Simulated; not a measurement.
# A defect in a wire: armchair SiC nanoribbon (N = 3, H edges), N in place of one edge or surface Si

What does the defect do to the conductance?

Method: DFT PBE, plane waves, PAW; relaxation of a wire's period, in the first sound run; inputs show where later runs differ.

Most raw output is cut from this account.

### Step 1. The structure

The cell holds 10 atoms: 3 Si, 3 C and 4 H. Cell: a = 12.560 Å, b = 7.000 Å, c = 5.370 Å, α = 90.0°, β = 90.0°, γ = 90.0°. Vacuum lies along a and b. The structure's axis is c.

### Step 2. Relaxing the period

Band widths follow the bond lengths, so the wire is relaxed first. The atoms and the third cell vector are free; the box across stays fixed as vacuum. A Fermi-Dirac smearing is set since the result may be a metal. The pressure printed is a third of the stress's trace over the whole box, vacuum included; only the stress along the axis is relaxed.

File input.yaml:

```yaml
crystal:
  lattice:
    - [12.56, 0.0, 0.0]
    - [0.0, 7.0, 0.0]
    - [0.0, 0.0, 5.37]
  atoms:
    - { symbol: Si, position: [0.376572936, 0.5, 0.0] }
    - { symbol: Si, position: [0.623417756, 0.5, 0.0] }
    - { symbol: C, position: [0.376572936, 0.5, 0.333333333] }
    - { symbol: C, position: [0.623417756, 0.5, 0.333333333] }
    - { symbol: H, position: [0.302795294, 0.5, 0.432960894] }
    - { symbol: H, position: [0.697195398, 0.5, 0.432960894] }
    - { symbol: Si, position: [0.499995346, 0.5, 0.5] }
    - { symbol: C, position: [0.499995346, 0.5, 0.833333333] }
    - { symbol: H, position: [0.27866242, 0.5, 0.867783985] }
    - { symbol: H, position: [0.721328272, 0.5, 0.867783985] }
kpoints:
  mp_grid: { grid: [1, 1, 15] }
scf:
  occupations: { method: fermi_dirac, width: 0.05 }
hamiltonian:
  xc: pbe
relax:
  cell: { fix: [a, b, alpha, beta, gamma] }
  max_steps: 60
```

Launch:

```
dft run input.yaml --threads 16 --pin off --max-ram 61440MiB --backend cuda --events-out ev --progress --plain --runs-dir out --max-vram 78GiB
```

Elapsed: 3 s, on 1 × NVIDIA GB200 with 16 threads of Arm Neoverse V2, shared host; peak memory 1.3 GiB; 12 s of CPU time.

Relaxation path:

| step | energy less that of the first step (eV) | largest force component (eV/Å) | pressure (GPa) | volume (Å³) |
| --- | --- | --- | --- | --- |
| 1 | 0.0000 | 1.9068 | 0.20 | 472.13 |
| 2 | -0.1730 | 0.7861 | 0.04 | 476.41 |
| 3 | -0.2039 | 0.0735 | 0.11 | 478.33 |
| 4 | -0.2044 | 0.0143 | 0.07 | 478.40 |
| 5 | -0.2044 | 0.0090 | 0.07 | 478.47 |
| 6* | -0.2067 | 0.0098 | 0.07 | 478.47 |

Relaxation steps marked * repeat the geometry before them on a plane-wave basis chosen anew for their cell, so energy and pressure can jump there.

Forces are held to the 4 operations that the run works with; a distortion that breaks them can't arise in this run.

| cell as run | before | after | change |
| --- | --- | --- | --- |
| c (Å) | 5.370 | 5.442 | +1.3 % |

The atoms that moved most (Å, along periodic axes as changes of fractional coordinates times the final cell, across vacuum about the mean position):

| atom | dx | dy | dz | length |
| --- | --- | --- | --- | --- |
| Si2 | -0.052 | 0.000 | 0.046 | 0.069 |
| Si1 | 0.052 | 0.000 | 0.046 | 0.069 |
| H6 | 0.007 | 0.000 | -0.052 | 0.053 |
| H5 | -0.007 | 0.000 | -0.052 | 0.053 |
| H9 | -0.018 | 0.000 | 0.033 | 0.037 |
| H10 | 0.018 | 0.000 | 0.033 | 0.037 |
| C4 | -0.031 | 0.000 | -0.020 | 0.037 |
| C3 | 0.031 | 0.000 | -0.020 | 0.037 |

The relaxed structure:

```cif
data_structure
_symmetry_space_group_name_H-M 'P 1'
_symmetry_Int_Tables_number 1
_cell_length_a 12.5600
_cell_length_b 7.0000
_cell_length_c 5.4421
_cell_angle_alpha 90.000
_cell_angle_beta 90.000
_cell_angle_gamma 90.000
_cell_volume 478.47
loop_
_atom_site_label
_atom_site_type_symbol
_atom_site_fract_x
_atom_site_fract_y
_atom_site_fract_z
_atom_site_occupancy
Si1 Si 0.38075 0.50000 0.00837 1
Si2 Si 0.61925 0.50000 0.00837 1
C3 C 0.37902 0.50000 0.32957 1
C4 C 0.62097 0.50000 0.32957 1
H5 H 0.30221 0.50000 0.42335 1
H6 H 0.69778 0.50000 0.42335 1
Si7 Si 0.50000 0.50000 0.49989 1
C8 C 0.50000 0.50000 0.83132 1
H9 H 0.27727 0.50000 0.87384 1
H10 H 0.72272 0.50000 0.87384 1
```

Numbers from this step:

* cell length along the wire: 5.442 Å

The cell's length comes to 5.442 Å with spin left out.

### Step 3. The wire at its relaxed period

This step: DFT PBE, plane waves, PAW; channels and complex bands of a perfect wire.

At the relaxed period the Bloch states of the perfect wire are found at each energy: those that move forward count the open channels, and those that decay describe how a disturbance dies away inside the wire itself. An energy step of 0.035 eV is under the 0.039 eV that the program asks for its thermal average at 300 K.

File input.yaml:

```yaml
crystal:
  lattice:
    - [12.56, 0.0, 0.0]
    - [0.0, 7.0, 0.0]
    - [0.0, 0.0, 5.4421405707]
  atoms:
    - { symbol: Si, position: [0.380745626, 0.5, 0.008372582] }
    - { symbol: Si, position: [0.619245066, 0.5, 0.008372582] }
    - { symbol: C, position: [0.379022719, 0.5, 0.329568039] }
    - { symbol: C, position: [0.620967973, 0.5, 0.329568039] }
    - { symbol: H, position: [0.302205853, 0.5, 0.423350013] }
    - { symbol: H, position: [0.697784839, 0.5, 0.423350013] }
    - { symbol: Si, position: [0.499995346, 0.5, 0.499894246] }
    - { symbol: C, position: [0.499995346, 0.5, 0.831324679] }
    - { symbol: H, position: [0.277266052, 0.5, 0.873844782] }
    - { symbol: H, position: [0.72272464, 0.5, 0.873844782] }
kpoints:
  mp_grid: { grid: [1, 1, 15] }
scf:
  occupations: { method: fermi_dirac, width: 0.05 }
hamiltonian:
  xc: pbe
output:
  transmission:
    e_range: [-1.5, 1.5]
    de: 0.035
    kmesh: [1, 1]
    reduced_basis: true
    leads: [[0, 0]]
```

Elapsed: 61 s, on 1 × NVIDIA GB200 with 16 threads; peak memory 5.6 GiB; 13 min of CPU time.

Numbers from this step:

| Property | Result |
| --- | --- |
| channels of the lower lead | 0 |
| conductance of the lead as this run defines it | 1.45e-20 G₀ |
| slowest decay in the lead, at its filling level | 0.2089 Å⁻¹ |
| band gap on the path through both edges | 2.397 eV |

The open channels of the lead, one spin by energy, zero at the Fermi level:

| energy (eV) | open channels of the lead, one spin |
| --- | --- |
| -1.500 | 1 |
| -1.395 | 1 |
| -1.290 | 1 |
| -1.185 | 0 |
| -1.115 | 0 |
| -1.010 | 0 |
| -0.905 | 0 |
| -0.800 | 0 |
| -0.695 | 0 |
| -0.590 | 0 |
| -0.485 | 0 |
| -0.415 | 0 |
| -0.310 | 0 |
| -0.205 | 0 |
| -0.100 | 0 |
| 0.005 | 0 |
| 0.110 | 0 |
| 0.215 | 0 |
| 0.285 | 0 |
| 0.390 | 0 |
| 0.495 | 0 |
| 0.600 | 0 |
| 0.705 | 0 |
| 0.810 | 0 |
| 0.915 | 0 |
| 0.985 | 0 |
| 1.090 | 0 |
| 1.195 | 0 |
| 1.300 | 1 |
| 1.405 | 1 |

The slowest values at each energy, most degenerate partners merged, listed up to 1.5 1/Å. Table of Im kz of the slowest decaying states by energy, zero at the Fermi level:

| energy (eV) | decay 1 (Å⁻¹) | decay 2 (Å⁻¹) | decay 3 (Å⁻¹) | decay 4 (Å⁻¹) |
| --- | --- | --- | --- | --- |
| -1.500 | 0.285 | 0.388 | 0.400 | 0.539 |
| -1.395 | 0.339 | 0.390 | 0.403 | 0.545 |
| -1.290 | 0.373 | 0.392 | 0.406 | 0.550 |
| -1.185 | 0.0334 | 0.394 | 0.398 | 0.408 |
| -1.115 | 0.0793 | 0.394 | 0.410 | 0.410 |
| -1.010 | 0.116 | 0.395 | 0.411 | 0.424 |
| -0.905 | 0.140 | 0.396 | 0.413 | 0.434 |
| -0.800 | 0.158 | 0.397 | 0.414 | 0.441 |
| -0.695 | 0.173 | 0.397 | 0.414 | 0.446 |
| -0.590 | 0.184 | 0.396 | 0.415 | 0.448 |
| -0.485 | 0.193 | 0.396 | 0.415 | 0.448 |
| -0.415 | 0.197 | 0.395 | 0.414 | 0.447 |
| -0.310 | 0.203 | 0.394 | 0.414 | 0.444 |
| -0.205 | 0.206 | 0.393 | 0.413 | 0.440 |
| -0.100 | 0.208 | 0.392 | 0.412 | 0.435 |
| 0.005 | 0.209 | 0.390 | 0.410 | 0.428 |
| 0.110 | 0.208 | 0.387 | 0.408 | 0.419 |
| 0.215 | 0.205 | 0.385 | 0.406 | 0.410 |
| 0.285 | 0.203 | 0.383 | 0.402 | 0.405 |
| 0.390 | 0.197 | 0.380 | 0.39 | 0.402 |
| 0.495 | 0.19 | 0.376 | 0.377 | 0.399 |
| 0.600 | 0.181 | 0.360 | 0.373 | 0.395 |
| 0.705 | 0.169 | 0.342 | 0.369 | 0.391 |
| 0.810 | 0.154 | 0.322 | 0.365 | 0.387 |
| 0.915 | 0.135 | 0.298 | 0.360 | 0.382 |
| 0.985 | 0.120 | 0.281 | 0.357 | 0.379 |
| 1.090 | 0.0874 | 0.250 | 0.352 | 0.373 |
| 1.195 | 0.0155 | 0.211 | 0.346 | 0.367 |
| 1.300 | 0.160 | 0.340 | 0.360 | 0.551 |
| 1.405 | 0.0710 | 0.334 | 0.353 | 0.547 |

By hand: a barrier of this wire, of length L, would pass T ∝ exp(−2κL) at this energy; with κ = 0.209 Å⁻¹ one decade takes ln 10 / (2κ) = 5.51 Å.

At the computed energy nearest the Fermi level there are 0 channels a spin, and the thermal average gives 1.5e-20 G₀; the gap is 2.40 eV.

### Step 4. Relaxing the junction

This step: DFT PBE, plane waves, PAW; relaxation of a junction in a wire, ends held.

System of this step: armchair SiC nanoribbon (N = 3, H edges), N in place of one edge or surface Si. The cell holds 70 atoms: 20 Si, 21 C, 28 H and 1 N. Its edges and angles: a = 12.560 Å, b = 7.000 Å, c = 38.095 Å, α = 90.0°, β = 90.0°, γ = 90.0°. Regions: held atoms, 40 atoms (12 Si, 12 C and 16 H); free atoms, 30 atoms (8 Si, 9 C, 12 H and 1 N). Vacuum lies along a and b. The structure's axis is c.

30 atoms at the defect are free to relax, while 40 stay where the perfect wire has them, so that the ends still repeat as a lead.

File input.yaml:

```yaml
crystal:
  lattice:
    - [12.56, 0.0, 0.0]
    - [0.0, 7.0, 0.0]
    - [0.0, 0.0, 38.0949839948]
  atoms:
    - { symbol: Si, position: [0.380745626, 0.5, 0.001196083] }
    - { symbol: Si, position: [0.619245066, 0.5, 0.001196083] }
    - { symbol: C, position: [0.379022719, 0.5, 0.047081148] }
    - { symbol: C, position: [0.620967973, 0.5, 0.047081148] }
    - { symbol: H, position: [0.302205853, 0.5, 0.060478573] }
    - { symbol: H, position: [0.697784839, 0.5, 0.060478573] }
    - { symbol: Si, position: [0.499995346, 0.5, 0.071413464] }
    - { symbol: C, position: [0.499995346, 0.5, 0.118760668] }
    - { symbol: H, position: [0.277266052, 0.5, 0.124834969] }
    - { symbol: H, position: [0.72272464, 0.5, 0.124834969] }
    - { symbol: Si, position: [0.380745626, 0.5, 0.144053226] }
    - { symbol: Si, position: [0.619245066, 0.5, 0.144053226] }
    - { symbol: C, position: [0.379022719, 0.5, 0.189938291] }
    - { symbol: C, position: [0.620967973, 0.5, 0.189938291] }
    - { symbol: H, position: [0.302205853, 0.5, 0.203335716] }
    - { symbol: H, position: [0.697784839, 0.5, 0.203335716] }
    - { symbol: Si, position: [0.499995346, 0.5, 0.214270607] }
    - { symbol: C, position: [0.499995346, 0.5, 0.261617811] }
    - { symbol: H, position: [0.277266052, 0.5, 0.267692112] }
    - { symbol: H, position: [0.72272464, 0.5, 0.267692112] }
    - { symbol: Si, position: [0.380745626, 0.5, 0.286910369] }
    - { symbol: Si, position: [0.619245066, 0.5, 0.286910369] }
    - { symbol: C, position: [0.379022719, 0.5, 0.332795434] }
    - { symbol: C, position: [0.620967973, 0.5, 0.332795434] }
    - { symbol: H, position: [0.302205853, 0.5, 0.346192859] }
    - { symbol: H, position: [0.697784839, 0.5, 0.346192859] }
    - { symbol: Si, position: [0.499995346, 0.5, 0.357127749] }
    - { symbol: C, position: [0.499995346, 0.5, 0.404474954] }
    - { symbol: H, position: [0.277266052, 0.5, 0.410549255] }
    - { symbol: H, position: [0.72272464, 0.5, 0.410549255] }
    - { symbol: "N", position: [0.380745626, 0.5, 0.429767512], spin: 0.3 }
    - { symbol: Si, position: [0.619245066, 0.5, 0.429767512] }
    - { symbol: C, position: [0.379022719, 0.5, 0.475652577] }
    - { symbol: C, position: [0.620967973, 0.5, 0.475652577] }
    - { symbol: H, position: [0.302205853, 0.5, 0.489050002] }
    - { symbol: H, position: [0.697784839, 0.5, 0.489050002] }
    - { symbol: Si, position: [0.499995346, 0.5, 0.499984892] }
    - { symbol: C, position: [0.499995346, 0.5, 0.547332097] }
    - { symbol: H, position: [0.277266052, 0.5, 0.553406397] }
    - { symbol: H, position: [0.72272464, 0.5, 0.553406397] }
    - { symbol: Si, position: [0.380745626, 0.5, 0.572624655] }
    - { symbol: Si, position: [0.619245066, 0.5, 0.572624655] }
    - { symbol: C, position: [0.379022719, 0.5, 0.61850972] }
    - { symbol: C, position: [0.620967973, 0.5, 0.61850972] }
    - { symbol: H, position: [0.302205853, 0.5, 0.631907145] }
    - { symbol: H, position: [0.697784839, 0.5, 0.631907145] }
    - { symbol: Si, position: [0.499995346, 0.5, 0.642842035] }
    - { symbol: C, position: [0.499995346, 0.5, 0.69018924] }
    - { symbol: H, position: [0.277266052, 0.5, 0.69626354] }
    - { symbol: H, position: [0.72272464, 0.5, 0.69626354] }
    - { symbol: Si, position: [0.380745626, 0.5, 0.715481797] }
    - { symbol: Si, position: [0.619245066, 0.5, 0.715481797] }
    - { symbol: C, position: [0.379022719, 0.5, 0.761366863] }
    - { symbol: C, position: [0.620967973, 0.5, 0.761366863] }
    - { symbol: H, position: [0.302205853, 0.5, 0.774764288] }
    - { symbol: H, position: [0.697784839, 0.5, 0.774764288] }
    - { symbol: Si, position: [0.499995346, 0.5, 0.785699178] }
    - { symbol: C, position: [0.499995346, 0.5, 0.833046383] }
    - { symbol: H, position: [0.277266052, 0.5, 0.839120683] }
    - { symbol: H, position: [0.72272464, 0.5, 0.839120683] }
    - { symbol: Si, position: [0.380745626, 0.5, 0.85833894] }
    - { symbol: Si, position: [0.619245066, 0.5, 0.85833894] }
    - { symbol: C, position: [0.379022719, 0.5, 0.904224006] }
    - { symbol: C, position: [0.620967973, 0.5, 0.904224006] }
    - { symbol: H, position: [0.302205853, 0.5, 0.91762143] }
    - { symbol: H, position: [0.697784839, 0.5, 0.91762143] }
    - { symbol: Si, position: [0.499995346, 0.5, 0.928556321] }
    - { symbol: C, position: [0.499995346, 0.5, 0.975903526] }
    - { symbol: H, position: [0.277266052, 0.5, 0.981977826] }
    - { symbol: H, position: [0.72272464, 0.5, 0.981977826] }
magnetization:
  spin_polarized: true
kpoints:
  mp_grid: { grid: [1, 1, 1] }
scf:
  occupations: { method: fermi_dirac, width: 0.1 }
hamiltonian:
  xc: pbe
relax:
  constraints:
    - { sites: [0, 1, 2, 3, 4, 5, 6, 7, 8, 9, 10, 11, 12, 13, 14, 15, 16, 17, 18, 19, 50, 51, 52, 53, 54, 55, 56, 57, 58, 59, 60, 61, 62, 63, 64, 65, 66, 67, 68, 69] }
  f_tol: 0.04
  max_steps: 35
```

The job ended after 10 s (1 × NVIDIA GB200 with 16 threads; peak memory 1.9 GiB).

Relaxation path:

| step | energy less that of the first step (eV) | largest force component (eV/Å) |
| --- | --- | --- |
| 1 | 0.0000 | 4.3754 |
| 2 | -1.7604 | 4.5835 |
| 3 | -3.2867 | 3.4244 |
| 4 | -4.3241 | 2.2696 |
| 5 | -4.6660 | 0.8826 |
| 6 | -4.7496 | 0.5012 |
| 7 | -4.7653 | 0.1209 |
| 8 | -4.7661 | 0.0157 |

Forces are held to the 2 operations that the run works with; a distortion that breaks them can't arise in this run.

The atoms that moved most (Å):

| atom | dx | dy | dz | length |
| --- | --- | --- | --- | --- |
| H29 | 0.861 | 0.000 | 0.206 | 0.886 |
| H35 | 0.336 | 0.000 | -0.564 | 0.657 |
| C33 | 0.403 | 0.000 | -0.409 | 0.574 |
| N31 | 0.459 | 0.000 | -0.048 | 0.462 |
| H36 | 0.312 | 0.000 | -0.073 | 0.320 |
| C34 | 0.312 | 0.000 | -0.068 | 0.320 |
| Si37 | 0.245 | 0.000 | -0.169 | 0.298 |
| H30 | 0.089 | 0.000 | -0.227 | 0.244 |

This step gave:

* energy at zero smearing: -18794.3556 eV
* total moment: 0.6863 μB
* absolute moment: 0.7847 μB

The largest force component on a free atom ends at 0.016 eV/Å, under the limit of 0.04. N ends nearest to H at 1.02 Å, C at 1.39 Å and C at 1.40 Å. 1 atom of the wire itself, hydrogen apart, moved by over 0.45 Å, up to 0.57 Å.

[end of part 1 of 2]

[Logs are printed without paths, hosts, clocks, repeated set-up lines and the standing remarks that a program may print on its own settings, such as how far it seeks lower states.]

[Hosts, paths, dates, database ids (printed as entryN), source tags and the programs' standing remarks are cut or masked in the printed files.]
